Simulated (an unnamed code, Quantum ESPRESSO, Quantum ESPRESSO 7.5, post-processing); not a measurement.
## Charging Na(110), 4 layers, one monolayer of Li on longbridge sites

Aim: potential against charge for Na(110), 4 layers, one monolayer of Li on longbridge sites facing a metal electrode, and the capacitance that follows.

Main program and level: Quantum ESPRESSO 7.5; plane-wave DFT, PBE, GBRV ultrasoft pseudopotentials (geometry by the unnamed code with PAW datasets; geometry under PBE).

Most raw output is cut from this account.

**1. Starting point**

The cell holds 5 atoms: 4 Na and 1 Li. Its edges and angles: a = 3.663 Å, b = 3.663 Å, c = 26.973 Å, α = 90.0°, β = 90.0°, γ = 70.5°. It derives from Na. Vacuum lies along c.

As a file:

```cif
data_structure
_symmetry_space_group_name_H-M 'P 1'
_symmetry_Int_Tables_number 1
_cell_length_a 3.6633
_cell_length_b 3.6633
_cell_length_c 26.9732
_cell_angle_alpha 90.000
_cell_angle_beta 90.000
_cell_angle_gamma 70.529
_cell_volume 341.27
loop_
_atom_site_label
_atom_site_type_symbol
_atom_site_fract_x
_atom_site_fract_y
_atom_site_fract_z
_atom_site_occupancy
Na1 Na 0.00000 0.00000 0.28918 1
Na2 Na 0.50000 0.50000 0.40007 1
Na3 Na 0.00000 0.00000 0.51096 1
Na4 Na 0.50000 0.50000 0.62185 1
Li5 Li 0.00000 0.00000 0.69756 1
```

**2. Geometry from the unnamed code**

A relaxation in the unnamed code fixes the structure of this slab for the runs on it.

The input, input.yaml:

```yaml
crystal:
  lattice:
    - [2.9910616844, -2.115, 0.0]
    - [2.9910616844, 2.115, 0.0]
    - [0.0, 0.0, 26.9731850533]
  atoms:
    - { symbol: Na, position: [0.0, 0.0, 0.289176083] }
    - { symbol: Na, position: [0.5, 0.5, 0.4000662756] }
    - { symbol: Na, position: [0.0, 0.0, 0.5109564681] }
    - { symbol: Na, position: [0.5, 0.5, 0.6218466607] }
    - { symbol: Li, position: [0.0, 0.0, 0.6975570226] }
kpoints:
  mp_grid: { grid: [8, 8, 1] }
hamiltonian:
  xc: pbe
scf:
  occupations: { method: fermi_dirac, width: 0.1 }
  convergence: { dr2_threshold: 1.0e-08 }
efield:
  axis: 3
  dipole_correction: true
  ramp_position: 0.97
  ramp_width: 0.04
relax:
  f_tol: 0.01
  constraints: [{ sites: [0, 1] }]
output:
  write_potential: true
  write_density: true
  volumetric_format: npy
```

Run with:

```sh
$ dft run input.yaml --threads 4 --pin off --max-ram 8192MiB --backend cpu --events-out ev --progress --plain --runs-dir out
```

Elapsed: 12 s, on 4 threads of Arm Neoverse V2, shared host; peak memory 0.6 GiB.

Step by step:

```
step  energy less that of the first step (eV)  largest force component (eV/Å)
   1                                   0.0000                          0.3096
   2                                  -0.0493                          0.1104
   3                                  -0.0587                          0.0078
   4                                  -0.0588                          0.0031
   5                                  -0.0589                          0.0011
```

Forces are held to the 4 operations that the run works with; a distortion that breaks them can't arise in this run.

The atoms that moved most (Å):

```
atom     dx     dy      dz  length
 Li5  0.000  0.000   0.336   0.336
 Na4  0.000  0.000  -0.099   0.099
 Na3  0.000  0.000  -0.057   0.057
```

The relaxed structure:

```xyz
5
Lattice="2.9911 -2.1150 0.0000 2.9911 2.1150 0.0000 0.0000 0.0000 26.9732" Properties=species:S:1:pos:R:3
Na    0.0000    0.0000    7.8000
Na    2.9911    0.0000   10.7911
Na    0.0000    0.0000   13.7255
Na    2.9911    0.0000   16.6745
Li    0.0000    0.0000   19.1511
```

The relaxation lowers the energy by 12 meV an atom. Held were the atoms numbered 1 and 2; the forces quoted are those on the free ones.

Read from the output:

```
free energy                     : -6149.7830 eV
energy at zero smearing         : -6149.7375 eV
smearing term TS                : 0.09106 eV
Fermi energy                    : -0.5551 eV
symmetry operations             : 4
work function of the upper face : 2.973 eV
work function of the lower face : 2.829 eV
dipole along the normal         : -0.01007 e·Å
```

**3. Self-consistent run: charge -0.038 e**

ESM with bc3 puts vacuum below and a metal electrode at the cell's upper end, z = c/2, which holds the counter charge and sets the zero of potential. tot_charge counts missing electrons, so a negative value adds electrons. The energies and forces that the log prints for charged cells are not used here.

Level of this step: plane-wave DFT, PBE, GBRV ultrasoft pseudopotentials (Quantum ESPRESSO 7.5).

The input, q0.in:

```
&control
  prefix = 'q0'
  outdir = './out'
  pseudo_dir = './pseudo'
  calculation = 'scf'
  tprnfor = .true.
/
&system
  ibrav = 0
  nat = 5
  ntyp = 2
  ecutwfc = 40
  ecutrho = 200
  occupations = 'smearing'
  smearing = 'mv'
  degauss = 0.02
  assume_isolated = 'esm'
  esm_bc = 'bc3'
  tot_charge = -0.038
/
&electrons
  conv_thr = 1e-08
  mixing_beta = 0.4
  electron_maxstep = 120
  mixing_mode = 'local-TF'
/
ATOMIC_SPECIES
  Na  22.9898  na_pbe_v1.5.uspp.F.UPF
  Li  6.9400  li_pbe_v1.4.uspp.F.UPF
CELL_PARAMETERS angstrom
  2.99106168440000 -2.11500000000000 0.00000000000000
  2.99106168440000 2.11500000000000 0.00000000000000
  0.00000000000000 0.00000000000000 26.97318505330000
ATOMIC_POSITIONS crystal
  Na  0.000000000000 0.000000000000 -0.137048927560
  Na  0.500000000000 0.500000000000 -0.026158734960
  Na  0.000000000000 0.000000000000 0.082632621035
  Na  0.500000000000 0.500000000000 0.191962811960
  Li  0.000000000000 0.000000000000 0.283779837987
K_POINTS automatic
  8 8 1 0 0 0
```

Run with:

```sh
$ OMP_NUM_THREADS=1 mpirun -n 4 pw.x -nk 4 -in q0.in > q0.out
```

Read from the output:

- Fermi energy: -1.072 eV
- vacuum line at the lower end of the cell, over the Fermi level: 2.841 eV
- slope of the potential above: -0.5402 eV/Å
- vacuum line at the upper end of the cell, over the Fermi level: 1.072 eV

Electrostatic potential energy of an electron; zero at the Fermi level. Potential energy, planar mean against z:

```
z (Å)  potential energy, planar mean (eV)
-13.0                                2.84
-12.5                                2.84
-12.0                                2.84
-11.5                                2.84
-11.0                                2.84
-10.5                                2.84
-10.0                                2.83
 -9.5                                2.83
 -9.0                                2.83
 -8.5                                2.83
 -8.0                                2.82
 -7.5                                2.81
 -7.0                                2.79
 -6.5                                2.73
 -6.0                                2.59
 -5.5                                2.27
 -5.0                                1.57
 -4.5                               0.190
 -4.0                                16.8
 -3.5                                20.9
 -3.0                                1.39
 -2.5                                1.60
 -2.0                                1.70
 -1.5                               0.570
 -1.0                                17.4
 -0.5                                20.5
  0.0                               0.941
  0.5                                1.58
  1.0                                1.61
  1.5                                1.01
  2.0                                20.0
  2.5                                18.3
  3.0                               0.712
  3.5                                1.68
  4.0                                1.55
  4.5                                1.33
  5.0                                21.2
  5.5                                16.5
  6.0                               0.701
  6.5                                1.55
  7.0                               0.713
  7.5                               -1.02
  8.0                              -0.742
  8.5                                1.15
  9.0                                2.17
  9.5                                2.58
 10.0                                2.65
 10.5                                2.55
 11.0                                2.35
 11.5                                2.12
 12.0                                1.87
 12.5                                1.61
 13.0                                1.34
```

Routines nest. By routine:

```
     routine  calls
       PWSCF      1
   electrons      1
     c_bands     42
     cegterg    254
       h_psi   2242
        fftw  40758
    vloc_psi   2242
     mix_rho     42
    sum_band     42
        ffts   5116
      calbec   2518
  add_vuspsi   2242
h_psi:calbec   2242
       s_psi   2242
```

The run needed 42 iterations to bring the estimated error under 1e-08 Ry.

Inside the slab this potential holds the local part of the pseudopotentials, which can be repulsive at the nuclei; only its value in the vacuum has a meaning of its own.

Gauss's law asks for a slope of 180.95 q/A = -0.543 eV/Å in the gap; the run gives -0.540.

**4. Ground state: charge -0.019 e**

The charge is stepped; where the run before has converged, its density is the start.

q1.in, as its differences from the input of step 3:

```diff
@@ -1,3 +1,3 @@
 &control
-  prefix = 'q0'
+  prefix = 'q1'
   outdir = './out'
@@ -18,3 +18,3 @@
   esm_bc = 'bc3'
-  tot_charge = -0.038
+  tot_charge = -0.019
 /
@@ -25,2 +25,3 @@
   mixing_mode = 'local-TF'
+  startingpot = 'file'
 /
```

Run with:

```sh
$ cp -r out/q0.save out/q1.save
$ OMP_NUM_THREADS=1 mpirun -n 4 pw.x -nk 4 -in q1.in > q1.out
```

Read from the output:

- Fermi energy: -1.969 eV
- vacuum line at the lower end of the cell, over the Fermi level: 2.821 eV
- slope of the potential above: -0.2703 eV/Å
- vacuum line at the upper end of the cell, over the Fermi level: 1.969 eV

The electrode's potential over the Fermi level goes from 1.072 to 1.969 eV, the far face's from 2.841 to 2.821 eV.

**5. Ground state**

q2.in, as its differences from the input of step 4:

```diff
@@ -1,3 +1,3 @@
 &control
-  prefix = 'q1'
+  prefix = 'q2'
   outdir = './out'
@@ -18,3 +18,3 @@
   esm_bc = 'bc3'
-  tot_charge = -0.019
+  tot_charge = 0.0
 /
```

Run with:

```sh
$ cp -r out/q1.save out/q2.save
$ OMP_NUM_THREADS=1 mpirun -n 4 pw.x -nk 4 -in q2.in > q2.out
```

Read from the output:

* Fermi energy: -2.951 eV
* vacuum line at the lower end of the cell, over the Fermi level: 2.816 eV
* slope of the potential above: 0.001152 eV/Å
* vacuum line at the upper end of the cell, over the Fermi level: 2.951 eV

The run needed 21 iterations to bring the estimated error under 1e-08 Ry.

The electrode's potential over the Fermi level goes from 1.969 to 2.951 eV, the far face's from 2.821 to 2.816 eV.

**6. Ground state: charge 0.019 e**

q3.in, as its differences from the input of step 5:

```diff
@@ -1,3 +1,3 @@
 &control
-  prefix = 'q2'
+  prefix = 'q3'
   outdir = './out'
@@ -18,3 +18,3 @@
   esm_bc = 'bc3'
-  tot_charge = 0.0
+  tot_charge = 0.019
 /
```

Run with:

```sh
$ cp -r out/q2.save out/q3.save
$ OMP_NUM_THREADS=1 mpirun -n 4 pw.x -nk 4 -in q3.in > q3.out
```

Read from the output:

| Property | Result |
| --- | --- |
| Fermi energy | -3.997 eV |
| vacuum line at the lower end of the cell, over the Fermi level | 2.817 eV |
| slope of the potential above | 0.2733 eV/Å |
| vacuum line at the upper end of the cell, over the Fermi level | 3.998 eV |

The electrode's potential over the Fermi level goes from 2.951 to 3.998 eV, the far face's from 2.816 to 2.817 eV.

**7. Self-consistent run: charge 0.038 e**

q4.in, as its differences from the input of step 6:

```diff
@@ -1,3 +1,3 @@
 &control
-  prefix = 'q3'
+  prefix = 'q4'
   outdir = './out'
@@ -18,3 +18,3 @@
   esm_bc = 'bc3'
-  tot_charge = 0.019
+  tot_charge = 0.038
 /
```

Run with:

```sh
$ cp -r out/q3.save out/q4.save
$ OMP_NUM_THREADS=1 mpirun -n 4 pw.x -nk 4 -in q4.in > q4.out
```

Numbers from this step:

* Fermi energy: -5.092 eV
* vacuum line at the lower end of the cell, over the Fermi level: 2.805 eV
* slope of the potential above: 0.5457 eV/Å
* vacuum line at the upper end of the cell, over the Fermi level: 5.093 eV

The electrode's potential over the Fermi level goes from 3.998 to 5.093 eV, the far face's from 2.817 to 2.805 eV.

**8. Self-consistent run: charge 0.0759 e**

q5.in, as its differences from the input of step 7:

```diff
@@ -1,3 +1,3 @@
 &control
-  prefix = 'q4'
+  prefix = 'q5'
   outdir = './out'
@@ -18,3 +18,3 @@
   esm_bc = 'bc3'
-  tot_charge = 0.038
+  tot_charge = 0.0759
 /
```

Run with:

```sh
$ cp -r out/q4.save out/q5.save
$ OMP_NUM_THREADS=1 mpirun -n 4 pw.x -nk 4 -in q5.in > q5.out
```

Numbers from this step:

| Property | Result |
| --- | --- |
| Fermi energy | -7.393 eV |
| vacuum line at the lower end of the cell, over the Fermi level | 2.811 eV |
| slope of the potential above | 1.089 eV/Å |
| vacuum line at the upper end of the cell, over the Fermi level | 7.396 eV |

The electrode's potential over the Fermi level goes from 5.093 to 7.396 eV, the far face's from 2.805 to 2.811 eV.

Gauss's law asks for a slope of 180.95 q/A = 1.086 eV/Å in the gap; the run gives 1.089.

Each curve counts from the Fermi level of its own run.

The potential energy (potential at -0.038 e) oscillates, so the rows of the table below give means over windows of 2.98 Å about each position, cut where the curve ends. Its maxima inside the range that stand out by 2 % of the span (Å: eV): -3.7: 23.5, -2.2: 1.82, -0.7: 23.6, 0.8: 1.77, 2.2: 23.7, 3.7: 1.79, 5.2: 23.8, 6.5: 1.56, 9.9: 2.66. Its minima: -4.5: 0.190, -2.9: 0.548, -1.5: 0.502, 0.1: 0.563, 1.5: 0.538, 3.0: 0.553, 4.4: 0.550, 6.0: 0.596, 7.6: -1.15.

The runs together. The potential energy by z; means over each step:

```
 z (Å)  potential at -0.038 e (eV)  potential at -0.019 e (eV)  potential at 0 e (eV)  potential at 0.019 e (eV)  potential at 0.038 e (eV)  potential at 0.0759 e (eV)
-12.00                        2.84                        2.82                   2.82                       2.82                       2.80                        2.81
 -9.02                        2.83                        2.82                   2.81                       2.81                       2.80                        2.81
 -6.04                        2.31                        2.30                   2.30                       2.30                       2.29                        2.30
 -3.06                        7.15                        7.15                   7.16                       7.16                       7.15                        7.16
 -0.08                        7.18                        7.18                   7.19                       7.19                       7.19                        7.19
  2.90                        7.21                        7.21                   7.21                       7.22                       7.22                        7.22
  5.88                        7.03                        7.03                   7.03                       7.04                       7.04                        7.05
  8.86                        1.27                        1.27                   1.27                       1.29                       1.33                        1.45
 11.84                        1.93                        2.39                   2.94                       3.54                       4.19                        5.60
```

**9. Potential against charge, and the capacitance**

Read from the output:

| Item | Value |
| --- | --- |
| mean capacitance (straight-line fit) | 2.269 μF/cm² |
| effective gap ε₀/C | 3.902 Å |

Table of electrode's potential less the Fermi level by charge of the slab:

```
charge of the slab (1e13 e/cm²)  electrode's potential less the Fermi level (eV)
                          -3.00                                             1.07
                          -1.50                                             1.97
                           0.00                                             2.95
                           1.50                                             4.00
                           3.00                                             5.09
                           6.00                                             7.40
```

The differential capacitance by charge of the slab:

```
charge of the slab (1e13 e/cm²)  differential capacitance (μF/cm²)
                          -2.25                               2.68
                          -0.75                               2.45
                           0.75                               2.30
                           2.25                               2.20
                           4.50                               2.08
```

**10. SCF with pw.x: constant Fermi level -5.0 eV**

GC-SCF turns the question round: the Fermi level is set (gcscf_mu, against the electrode) and the charge is found.

mu0.in, as its differences from the input of step 8:

```diff
@@ -1,3 +1,3 @@
 &control
-  prefix = 'q5'
+  prefix = 'mu0'
   outdir = './out'
@@ -18,10 +18,14 @@
   esm_bc = 'bc3'
-  tot_charge = 0.0759
+  lgcscf = .true.
+  gcscf_mu = -5.0
+  gcscf_conv_thr = 0.001
 /
 &electrons
-  conv_thr = 1e-08
-  mixing_beta = 0.4
-  electron_maxstep = 120
-  mixing_mode = 'local-TF'
-  startingpot = 'file'
+  conv_thr = 1e-09
+  mixing_beta = 0.2
+  electron_maxstep = 160
+  mixing_mode = 'TF'
+  diagonalization = 'rmm-davidson'
+  diago_rmm_conv = .false.
+  diago_full_acc = .true.
 /
```

Run with:

```sh
$ OMP_NUM_THREADS=1 mpirun -n 4 pw.x -nk 4 -in mu0.in > mu0.out
```

The run ended with an error.

**11. Ground state: constant Fermi level -5.5 eV**

mu1.in, as its differences from the input of step 10:

```diff
@@ -1,3 +1,3 @@
 &control
-  prefix = 'mu0'
+  prefix = 'mu1'
   outdir = './out'
@@ -19,3 +19,3 @@
   lgcscf = .true.
-  gcscf_mu = -5.0
+  gcscf_mu = -5.5
   gcscf_conv_thr = 0.001
```

Run with:

```sh
$ OMP_NUM_THREADS=1 mpirun -n 4 pw.x -nk 4 -in mu1.in > mu1.out
```

The program stopped the run after its cycles had begun.

The message: “c_bands (1): too many bands are not converged”. The eigensolver gave up; a looser start, smaller mixing or the cg solver usually get past it.

(Continued in part 2 of 2.)

[Logs are printed without paths, hosts, clocks, repeated set-up lines and the standing remarks that a program may print on its own settings, such as how far it seeks lower states.]

[Hosts, paths, dates, database ids (printed as entryN), source tags and the programs' standing remarks are cut or masked in the printed files.]

[Maps of the electrostatic potential energy from the unnamed code leave out the sawtooth potential of an applied field or a dipole correction, so their vacuum need not be flat; planar profiles and work functions include it.]
